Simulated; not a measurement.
# GaAs/GaP superlattices of n and n bilayers along [001]: modes against thickness

Aim: how do the zone-centre modes of GaAs/GaP superlattices of n and n bilayers along [001] change with n?

Program: an electronic-structure code. Level of theory: DFT LDA, scalar-relativistic, plane waves, PAW; PAW set soft_1. Results are calculated unless marked as measured.

The structure was built from a prototype and need not be the compound's stable phase.

## 1. The starting structure

Symmetry: P-4m2, No. 115, tetragonal system. The conventional cell has a = 3.924 Å, b = 3.924 Å, c = 5.550 Å, α = 90.00°, β = 90.00°, γ = 90.00°. Ga has 2 As at 2.40 Å and 2 P at 2.40 Å nearest. Nearest to As lie 4 Ga at 2.40 Å. P has 4 Ga at 2.40 Å nearest. Farther neighbours are not listed.

Structure file:

```cif
data_structure
_symmetry_space_group_name_H-M 'P-4m2'
_symmetry_Int_Tables_number 115
_cell_length_a 3.9244
_cell_length_b 3.9244
_cell_length_c 5.5500
_cell_angle_alpha 90.000
_cell_angle_beta 90.000
_cell_angle_gamma 90.000
_cell_volume 85.48
loop_
_atom_site_label
_atom_site_type_symbol
_atom_site_symmetry_multiplicity
_atom_site_Wyckoff_symbol
_atom_site_fract_x
_atom_site_fract_y
_atom_site_fract_z
_atom_site_occupancy
Ga1 Ga 2 g 0.50000 0.00000 0.75000 1
As1 As 1 a 0.00000 0.00000 0.00000 1
P1 P 1 c 0.50000 0.50000 0.50000 1
```

## 2. First relaxation: n = 1

Cell and atoms are relaxed together, until forces and stress fall under their thresholds.

The cell for n = 1 and its atoms are relaxed.

The input, input.yaml:

```yaml
crystal:
  lattice:
    - [3.92444, 0.0, 0.0]
    - [0.0, 3.92444, 0.0]
    - [0.0, 0.0, 5.55]
  atoms:
    - { symbol: Ga, position: [0.0, 0.0, 0.0] }
    - { symbol: As, position: [0.5, 0.0, 0.25] }
    - { symbol: Ga, position: [0.5, 0.5, 0.5] }
    - { symbol: P, position: [0.0, 0.5, 0.75] }
kpoints:
  mp_grid: { grid: [8, 8, 6] }
hamiltonian:
  xc: lda
  pseudopotentials: { kind: paw, paw: { folder: soft_1 }, xc_functional: pbe }
scf:
  occupations: { method: gaussian, width: 0.02 }
output:
  forces: true
  stress: true
  eigenvalues: true
relax:
  adjacent_minimum: "off"
  f_tol: 0.004
  max_steps: 80
  cell: { stress_tol: 0.04 }
```

Launch:

```console
> dft run input.yaml --threads 8 --pin off --max-ram 20480MiB --backend cpu --events-out ev --progress --plain --runs-dir out
```

Numbers of over 12 decimals in the logs are rounded to 6 here.

The program printed:

```text
Engine: dft, aarch64-unknown-linux-gnu
Pseudopotentials: kind: paw
Pseudopotential: Ga, paw, valence charge 13, recommended cutoff 420 eV (normal), soft_1/Ga.paw
Pseudopotential: As, paw, valence charge 15, recommended cutoff 420 eV (normal), soft_1/As.paw
Pseudopotential: P, paw, valence charge 5, recommended cutoff 420 eV (normal), soft_1/P.paw
Functional definition: SPW92
[...]
cell:  # Å, volume = 82.9844 Å³
    - [3.885649, 0, -2.1758476254018423e-18]
    - [0, 3.885649, 0]
    - [-3.0771152880360593e-18, 0, 5.496286]
  atoms:
    - { symbol: Ga, position: [3.4266709873900177e-19, 0, -0.00872985] }
    - { symbol: As, position: [0.500000, 0, 0.25] }
    - { symbol: Ga, position: [0.500000, 0.500000, 0.508730] }
    - { symbol: P, position: [0, 0.500000, 0.75] }
[key lines of the parts left out:]
SCF converged after 6 iterations
Free energy (F): -12915.046886 eV
Fermi energy:    8.217890 eV
P = ⅓ Tr σ = 0.0014 GPa (0.014 kbar)
```

Run time: 12 s. Hardware: 8 threads of Arm Neoverse V1, shared host; peak memory 0.52 GiB; 86 s of CPU time.

Relaxation path:

```tsv
step	energy less that of the first step (eV)	largest force component (eV/Å)	pressure (GPa)	volume (Å³)
1	0.0000	0.6844	-2.12	85.48
2	-0.0496	0.0082	-0.64	83.66
3	-0.0510	0.0204	-0.10	83.08
4	-0.0511	0.0002	0.00	82.98
5*	-0.0507	0.0002	0.00	82.98
```

Relaxation steps marked * repeat the geometry before them on a plane-wave basis chosen anew for their cell, so energy and pressure can jump there.

Forces are held to the 8 operations that the run works with; a distortion that breaks them can't arise in this run.

```tsv
conventional cell, symmetrised	before	after	change
a (Å)	3.924	3.886	-1.0 %
b (Å)	3.924	3.886	-1.0 %
c (Å)	5.550	5.496	-1.0 %
volume (Å³/atom)	21.37	20.75	-2.9 %
```

The atoms that moved most (Å, as changes of fractional coordinates times the final cell):

```tsv
atom	dx	dy	dz	length
Ga1	0.000	0.000	-0.048	0.048
Ga3	0.000	0.000	0.048	0.048
```

Final coordinates:

```cif
data_structure
_symmetry_space_group_name_H-M 'P 1'
_symmetry_Int_Tables_number 1
_cell_length_a 3.8856
_cell_length_b 3.8856
_cell_length_c 5.4963
_cell_angle_alpha 90.000
_cell_angle_beta 90.000
_cell_angle_gamma 90.000
_cell_volume 82.98
loop_
_atom_site_label
_atom_site_type_symbol
_atom_site_fract_x
_atom_site_fract_y
_atom_site_fract_z
_atom_site_occupancy
Ga1 Ga 0.00000 0.00000 0.99127 1
As2 As 0.50000 0.00000 0.25000 1
Ga3 Ga 0.50000 0.50000 0.50873 1
P4 P 0.00000 0.50000 0.75000 1
```

This step gave:

```
pressure          : 0.001379 GPa
gap on the k-mesh : 1.073 eV
volume per atom   : 20.75 Å³
```

The relaxation ends at 20.75 Å³/atom.

## 3. A member of the series: n = 1

The relaxation for n = 1 is finished with tight tolerances.

input.yaml, the sections that differ from step 2:

```yaml
crystal:
  lattice:
    - [3.885648514, 0.0, 0.0]
    - [0.0, 3.885648514, 0.0]
    - [0.0, 0.0, 5.4962863146]
  atoms:
    - { symbol: Ga, position: [0.0, 0.0, -0.008729852] }
    - { symbol: As, position: [0.5, 0.0, 0.25] }
    - { symbol: Ga, position: [0.5, 0.5, 0.508729852] }
    - { symbol: P, position: [0.0, 0.5, 0.75] }
scf:
  occupations: { method: fixed }
relax:
  adjacent_minimum: "off"
  f_tol: 0.001
  max_steps: 60
  cell: { stress_tol: 0.01 }
# kpoints, hamiltonian, output: as in step 2
```

The program printed:

```text
[...]
Crystal: 4 atoms, lattice volume = 82.984 Å³
Basis set: ecut = 420 eV, 1659 PW (Γ)
Bands: 28, of which v1, the nominal top of the filled ones, is band 23 counted from 1 (22 counted from 0)
Symmetry: 8 space group operations
[...]
k-points: 60 of 384 (time reversal used)
[...]
--- Relaxed structure (1 steps of the walk, 1 accepted, 1 SCFs on fresh bases) ---
[...]
cell:  # Å, volume = 82.9844 Å³
    - [3.885648514, 0.0, 0.0]
    - [0.0, 3.885648514, 0.0]
    - [0.0, 0.0, 5.4962863146]
  atoms:
    - { symbol: Ga, position: [0.0, 0.0, -0.008729852] }
    - { symbol: As, position: [0.5, 0.0, 0.250000] }
    - { symbol: Ga, position: [0.5, 0.5, 0.508730] }
    - { symbol: P, position: [0.0, 0.5, 0.750000] }
[key lines of the parts left out:]
SCF converged after 7 iterations
Free energy (F): -12915.046886 eV
Fermi energy:    7.681462 eV
P = ⅓ Tr σ = 0.0014 GPa (0.014 kbar)
```

Run time: 5 s. Hardware: 8 threads; peak memory 0.49 GiB.

Little changed from the start: no atom moved by 0.005 Å and no cell edge by 0.1 %.

This step gave:

```yaml
pressure: 0.001377 GPa
```

The largest force component left is 0.22 meV/Å.

## 4. Zone-centre modes of the member: n = 1

The zone-centre modes follow for n = 1, with the response to a field.

input.yaml: that of step 3 with these lines changed.

```diff
@@ -18,9 +18,6 @@
 output:
-  forces: true
-  stress: true
   eigenvalues: true
-relax:
-  adjacent_minimum: "off"
-  f_tol: 0.001
-  max_steps: 60
-  cell: { stress_tol: 0.01 }
+phonons:
+  method: dfpt
+  dielectric: true
+  rigid_motions: translations
```

The program printed:

```text
[...]
Crystal: 4 atoms, lattice volume = 82.984 Å³
Basis set: ecut = 420 eV, 1659 PW (Γ), exchange–correlation on 60×60×80 points (8 copies of the dense FFT grid, shifted against one another)
Bands: 28, of which v1, the nominal top of the filled ones, is band 23 counted from 1 (22 counted from 0)
Symmetry: 8 space group operations
k-points: 196 of 384 (irreducible under 1 space group operation, time reversal used)
[...]
SCF iter   1: F=—  HF=-12915.413327 eV  |F-HF|=—  |Δ(HF+E_count)|=         —  Δρ=4.45e-2  dr2=1.24e0  ethr=3.10e-3  ⟨swp⟩=5.2  Hψ=21119  notcnv=0  defer=558
[...]
SCF iter  11: F=-12915.046887 eV  HF=-12915.046887 eV  |F-HF|=1.09e-11  |Δ(HF+E_count)|=  2.62e-10  Δρ=2.19e-7  dr2=4.75e-11  ethr=1.00e-12  ⟨swp⟩=14.5  Hψ=39911  notcnv=0
SCF 1 converged in 11 iterations: F = -12915.046887 eV  dr2 = 4.75e-11
[...]
DFPT response loops at Γ: preconditioner auto → Resta (q_TF=auto, 2.473 Å⁻¹)  ε∞=7.5 (no band partly filled); β = 1.00, the filter's whole step (`scf.mixing.beta` (0.50) is not read by the response loops at its default; to damp them type it under 1.00, their step now; it binds the ground state too); Broyden in place of MSR1
── the response to a field inside a basis, on 12×12×10 k-points: an SCF that follows is theirs, and a resumed run solves both again ──
Bands: 24, of which v1, the nominal top of the filled ones, is band 23 counted from 1 (22 counted from 0)
k-points: 105
[...]
Eigensolver: Dense (105 Hₖ)
SCF iter   1: F=—  HF=-12915.042996 eV  |F-HF|=—  |Δ(HF+E_count)|=         —  Δρ=1.40e-4  dr2=9.79e-6  ethr=1.00e-1
[...]
SCF iter   4: F=-12915.042993 eV  HF=-12915.042993 eV  |F-HF|=1.41e-8  |Δ(HF+E_count)|=   5.29e-7  Δρ=5.97e-6  dr2=2.61e-8  ethr=4.06e-10
SCF 1 converged in 4 iterations: F = -12915.042993 eV  dr2 = 2.61e-8
[...]
WARN: field response: ε∞ stands inside a basis, on 12×12×10 points; the force constants stand on the 8×8×6 k-mesh, whose period is 8.46 times the interband length at k = (0.0000, 0.0000, 0.0000), direct gap 1.110 eV, under 14: take them and everything formed from them as unconverged, and compare with a denser kpoints.mp_grid
SCF converged after 11 iterations
Free energy (F): -12915.046887 eV
[...]
Internal energy: -12915.046887 eV  (E = F + TS)
E sigma→0 (E₀):  -12915.046887 eV
Fermi energy:    7.681464 eV
[...]
--- Band table (eV; the first three rows and the last of 196) ---
  k-point 0: bands = [... 19 lower, 4.8217, 7.6469, 7.6815, 7.6815, 8.7912, 9.0564, 9.1991, 11.3929, ... 1 higher]
  k-point 1: bands = [... 19 lower, 4.9378, 6.5859, 7.3331, 7.3331, 8.9520, 9.5445, 9.8589, 11.1218, ... 1 higher]
  k-point 2: bands = [... 19 lower, 5.2698, 5.2698, 6.6395, 6.6395, 9.1107, 10.0326, 10.5335, 11.0986, ... 1 higher]
  k-point 195: bands = [... 19 lower, 3.9236, 3.9236, 4.0774, 4.0896, 12.2423, 12.3308, 12.4338, 12.4338, ... 1 higher]
--- Phonons (Γ-DFPT): 7 representative perturbations + reference, on 196 of 384 k-points (Σ response iterations 26) ---
  k mesh reduced under 1 symmetry operation, with k and −k counted as one. Each operation leaves every solved perturbation unchanged. A smaller set is not considered because the run solves the response to a homogeneous field
  ASR residual: 2.079e-4 → 0.000e0 eV/Å²; symmetrization residual: 8.327e-6 eV/Å²
  ASR residual per site (eV/Å²): 1.55e-4 2.08e-4 1.55e-4 7.99e-5
  Γ frequencies (cm⁻¹): 0.00 0.00 0.00 87.63 87.63 243.35 255.70 269.21 269.21 351.99 352.61 352.61
  ε∞ (high-frequency dielectric tensor):
       11.947773     0.000000     0.000000
        0.000000    11.947773    -0.000000
        0.000000    -0.000000    11.936594
  ε⁰ (static dielectric tensor: ions relaxed, cell fixed):
       13.813063     0.000000     0.000000
        0.000000    13.813063    -0.000000
        0.000000    -0.000000    13.772636
  ε⁰ − ε∞ (ionic part):
        1.865290     0.000000     0.000000
        0.000000     1.865290    -0.000000
        0.000000    -0.000000     1.836043
  softest optical mode at Γ: 87.63 cm⁻¹; the repairs (sum rule, projections) moved no ω² at Γ by more than (1.28 cm⁻¹)²
  Born effective charges Z* (e; rows j = field, columns β = displacement):
    site 0:
         2.06987    0.00000    0.00000
         0.00000    2.02853   -0.00000
         0.00000   -0.00000    2.05539
    site 1:
        -1.84518    0.00000   -0.00000
         0.00000   -1.84518   -0.00000
        -0.00000   -0.00000   -2.01938
    site 2:
         2.02853    0.00000    0.00000
         0.00000    2.06987   -0.00000
         0.00000   -0.00000    2.05539
    site 3:
        -2.25322   -0.00000   -0.00000
        -0.00000   -2.25322    0.00000
        -0.00000    0.00000   -2.09140
  Z* charge neutrality: 9.620e-4 e pre-enforcement
  solved inside a basis spanned on kpoints, on 12×12×10 k-points transformed towards the longest dipole: ε∞ is read to err by 3.8e-2, Z* by 1.6e-2 e (field_mesh: kpoints solves on kpoints); Z* is corrected for what the basis lacks
  optical modes at Γ without the LO–TO term, one row a degenerate level:
      ω (cm⁻¹)  modes    IR ((D/Å)²/amu)
         87.63      2             0.0046
        243.35      1             0.0000
        255.70      1             1.7221
        269.21      2             3.8537
        351.99      1             5.5873
        352.61      2            11.3602
  optical modes at Γ + LO–TO along q̂ = [1.0000, 0.0000, 0.0000]:
      ω (cm⁻¹)  modes    IR ((D/Å)²/amu)
         87.63      1             0.0023
         87.65      1             0.0017
        243.35      1             0.0000
        255.70      1             1.7221
        269.21      1             1.9268
        275.29      1             1.2133
        351.99      1             5.5873
        352.61      1             5.6801
        370.65      1             6.3943
  optical modes at Γ + LO–TO along q̂ = [0.0000, 1.0000, 0.0000]:
      ω (cm⁻¹)  modes    IR ((D/Å)²/amu)
         87.63      1             0.0023
         87.65      1             0.0017
        243.35      1             0.0000
        255.70      1             1.7221
        269.21      1             1.9268
        275.29      1             1.2133
        351.99      1             5.5873
        352.61      1             5.6801
        370.65      1             6.3943
  optical modes at Γ + LO–TO along q̂ = [0.0000, 0.0000, 1.0000]:
      ω (cm⁻¹)  modes    IR ((D/Å)²/amu)
         87.63      2             0.0046
        243.35      1             0.0000
        261.59      1             1.1517
        269.21      2             3.8537
        352.61      2            11.3602
        369.58      1             6.1578
```

The job ended after 95 s (8 threads; peak memory 2.2 GiB; 12 min of CPU time).

Numbers from this step:

| Property | Result |
| --- | --- |
| sum-rule residual before enforcement | 2.08e-4 eV/Å² |
| miss of the charge sum rule | 9.62e-4 e |
| estimated error of the dielectric tensor | 0.03762 |
| estimated error of the Born charges | 0.01645 e |
| point group | -42m |
| mean high-frequency dielectric constant | 11.94 |
| largest Born charge (third of the trace) | -2.199 e |
| mean static dielectric constant | 13.80 |
| top of the zone-centre spectrum with the field | 370.6 cm⁻¹ |
| highest mode at the zone centre of this cell (no LO-TO term) | 352.6 cm⁻¹ |
| lowest mode at the zone centre of this cell, translations apart | 87.63 cm⁻¹ |

Without the LO-TO term. Patterns of degenerate modes are one choice out of their space. The modes at Γ (shares of kinetic energy by element, %):

```tsv
mode	frequency (cm⁻¹)	symmetry	Ga %	As %	P %
1	0.0	acoustic	57	31	13
2	0.0	acoustic	57	31	13
3	0.0	acoustic	57	31	13
4	87.6	E	69	18	13
5	87.6	E	69	18	13
6	243.3	A1	100	0	0
7	255.7	B2	24	69	6
8	269.2	E	48	52	1
9	269.2	E	48	52	1
10	352.0	B2	19	0	81
11	352.6	E	26	0	74
12	352.6	E	26	0	74
```

Displacements in mode 5 (87.6 cm⁻¹), the largest set to 1:
```
Ga1  0.19  1.00  0.00
As2  0.16 -0.60  0.00
Ga3 -0.27 -0.71  0.00
P4  -0.22  0.79  0.00
```

Displacements in mode 8 (269.2 cm⁻¹), the largest set to 1:
```
Ga1  0.00  0.00  0.00
As2  0.00  1.00  0.00
Ga3  0.00 -0.99  0.00
P4   0.00 -0.19  0.00
```

Levels of the cell without the LO-TO term. Lines of the infrared spectrum (strongest = 100):

```tsv
position (cm⁻¹)	relative intensity
88	0.0
243	0.0
256	15
269	34
352	49
353	100
```

Without the field, and with the three translations set apart, the lowest mode of the cell is real, 87.6 cm⁻¹, and the highest lies at 352.6 cm⁻¹.

The log warns of the k mesh: “the force constants stand on the 8×8×6 k-mesh, whose period is 8.46 times the interband length at k = (0.0000, 0.0000, 0.0000), direct gap 1.110 eV, under 14: take them and everything formed from them as unconverged”. So the frequencies of this run count as unconverged too.

## 5. First relaxation: n = 3

The cell for n = 3 and its atoms are relaxed.

System of this step: Ga2AsP. Symmetry: P-4m2, No. 115, tetragonal system. The conventional cell has a = 3.924 Å, b = 3.924 Å, c = 16.650 Å, α = 90.00°, β = 90.00°, γ = 90.00°. Nearest to Ga lie 2 P at 2.40 Å and 2 As at 2.40 Å. Nearest to As lie 4 Ga at 2.40 Å. Ga has 4 As at 2.40 Å nearest. As has 4 Ga at 2.40 Å nearest. Nearest to P lie 4 Ga at 2.40 Å. Nearest to Ga lie 4 P at 2.40 Å. Farther neighbours are not listed.

The input, input.yaml:

```yaml
crystal:
  lattice:
    - [3.92444, 0.0, 0.0]
    - [0.0, 3.92444, 0.0]
    - [0.0, 0.0, 16.65]
  atoms:
    - { symbol: Ga, position: [0.0, 0.0, 0.0] }
    - { symbol: As, position: [0.5, 0.0, 0.083333] }
    - { symbol: Ga, position: [0.5, 0.5, 0.166667] }
    - { symbol: As, position: [0.0, 0.5, 0.25] }
    - { symbol: Ga, position: [0.0, 0.0, 0.333333] }
    - { symbol: As, position: [0.5, 0.0, 0.416667] }
    - { symbol: Ga, position: [0.5, 0.5, 0.5] }
    - { symbol: P, position: [0.0, 0.5, 0.583333] }
    - { symbol: Ga, position: [0.0, 0.0, 0.666667] }
    - { symbol: P, position: [0.5, 0.0, 0.75] }
    - { symbol: Ga, position: [0.5, 0.5, 0.833333] }
    - { symbol: P, position: [0.0, 0.5, 0.916667] }
kpoints:
  mp_grid: { grid: [8, 8, 2] }
hamiltonian:
  xc: lda
  pseudopotentials: { kind: paw, paw: { folder: soft_1 }, xc_functional: pbe }
scf:
  occupations: { method: gaussian, width: 0.02 }
output:
  forces: true
  stress: true
  eigenvalues: true
relax:
  adjacent_minimum: "off"
  f_tol: 0.004
  max_steps: 80
  cell: { stress_tol: 0.04 }
```

The program printed:

```text
[...]
Crystal: 12 atoms, lattice volume = 256.430 Å³
Basis set: ecut = 420 eV, 5095 PW (Γ)
Bands: 83, of which v1, the nominal top of the filled ones, is band 69 counted from 1 (68 counted from 0)
Symmetry: 8 space group operations
[...]
k-points: 30 of 128
[...]
- { symbol: Ga, position: [0.5, 0.5, 0.163626] }
    - { symbol: As, position: [0, 0.5, 0.25] }
    - { symbol: Ga, position: [0, 0.0, 0.336374] }
    - { symbol: As, position: [0.5, 0.0, 0.422588] }
    - { symbol: Ga, position: [0.5, 0.5, 0.508962] }
    - { symbol: P, position: [0, 0.5, 0.589254] }
    - { symbol: Ga, position: [0, 0.0, 0.669697] }
    - { symbol: P, position: [0.5, 0.0, 0.750000] }
    - { symbol: Ga, position: [0.5, 0.5, 0.830303] }
    - { symbol: P, position: [0, 0.5, 0.910746] }
[key lines of the parts left out:]
SCF converged after 6 iterations
Free energy (F): -38745.149065 eV
Fermi energy:    8.254728 eV
P = ⅓ Tr σ = -0.0003 GPa (-0.003 kbar)
```

Elapsed: 53 s, on 8 threads; peak memory 1.4 GiB.

The steps of the relaxation:

```tsv
step	energy less that of the first step (eV)	largest force component (eV/Å)	pressure (GPa)	volume (Å³)
1	0.0000	0.7081	-2.10	256.43
2	-0.1665	0.0551	-0.57	250.80
3	-0.1704	0.0152	-0.13	249.43
4	-0.1707	0.0027	0.00	249.03
5*	-0.1697	0.0028	0.00	249.03
```

Relaxation steps marked * repeat the geometry before them on a plane-wave basis chosen anew for their cell, so energy and pressure can jump there.

The run keeps the 8 symmetry operations that it works with, so distortions that break them were not tested.

```tsv
conventional cell, symmetrised	before	after	change
a (Å)	3.924	3.887	-1.0 %
b (Å)	3.924	3.887	-1.0 %
c (Å)	16.650	16.483	-1.0 %
volume (Å³/atom)	21.37	20.75	-2.9 %
```

The atoms that moved most (Å, as changes of fractional coordinates times the final cell):

```tsv
atom	dx	dy	dz	length
Ga7	0.000	0.000	0.148	0.148
Ga1	0.000	0.000	-0.148	0.148
As2	0.000	0.000	-0.098	0.098
As6	0.000	0.000	0.098	0.098
P8	0.000	0.000	0.098	0.098
P12	0.000	0.000	-0.098	0.098
Ga5	0.000	0.000	0.050	0.050
Ga3	0.000	0.000	-0.050	0.050
```

Numbers from this step:

```
pressure          : -2.98e-4 GPa
gap on the k-mesh : 1.103 eV
```

The relaxation ends at 20.75 Å³/atom.

The cell shrank by 2.9 % in volume. First to last step the energy falls by 0.170 eV, across changes of basis; the largest move, 0.15 Å, is that of Ga7 and 1 other atom alike.

(Continued in part 2 of 2.)

[Logs are printed without paths, hosts, clocks, repeated set-up lines and the standing remarks that a program may print on its own settings, such as how far it seeks lower states.]

[Hosts, paths, dates, database ids (printed as entryN), source tags and the programs' standing remarks are cut or masked in the printed files.]
